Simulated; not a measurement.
# Does disorder add resistance in series? Al(111) layers with 50 % Mo

Two lengths of the disordered region are known. What area resistance does the third give?

Set-up. Plane waves with PAW datasets at their recommended cutoffs (420 eV for most), Fermi-Dirac smearing; ballistic transmission by layer matching. The area resistance is RA = A (h/2e²)(1/T − 1/N), with T the zone-mean transmission per spin and N the lead's channels, both averaged over a few energies near the Fermi level; for magnets each spin is taken apart, with h/e², and the two conduct in parallel. Lateral cell 2x2, PBE, a fresh random draw for each length.

Results; the value marked ? is to be predicted:

```
length (Å)  channels N  RA (fΩ m²)
      9.35       5.490        1.46
      18.7       5.530        2.86
      28.0       5.490           ?
```

**Estimate by hand.**

Ohm's law makes RA linear in the length: the slope is (2.86 − 1.46)/(18.7 − 9.35) = 0.150 fΩ m² per Å, or 150 µΩ cm. Then 2.86 + 0.150 × 9.35. Predicted: 4.26 fΩ m².

What the run gave:

3.77 fΩ m², so the prediction is 13 % too high. The three lengths together give 124 µΩ cm. The two increments are 1.4 and 0.91 fΩ m²; with one draw for each length, their difference can't be told from scatter.

Caveats: The scatterers repeat sideways with the small cell. The slope is a raw one; a model of isotropic scattering puts it 1.00 times the bulk value over these lengths. Atoms sit unrelaxed on the host's lattice, and the pair may not mix at random in practice.

Measured cost of this study's runs, whether or not they are used above (SCF and transmission, PBE, k-mesh 5×5×1, cutoff 420 eV), all on 4 threads of Arm Neoverse V1, shared host:

| formula | atoms | wall time |
| --- | --- | --- |
| Al4Mo | 40 | 6.2 min |
| Al5Mo2 | 56 | 10 min |
| Al2Mo | 72 | 15 min |

[Logs are printed without paths, hosts, clocks, repeated set-up lines and the standing remarks that a program may print on its own settings, such as how far it seeks lower states.]
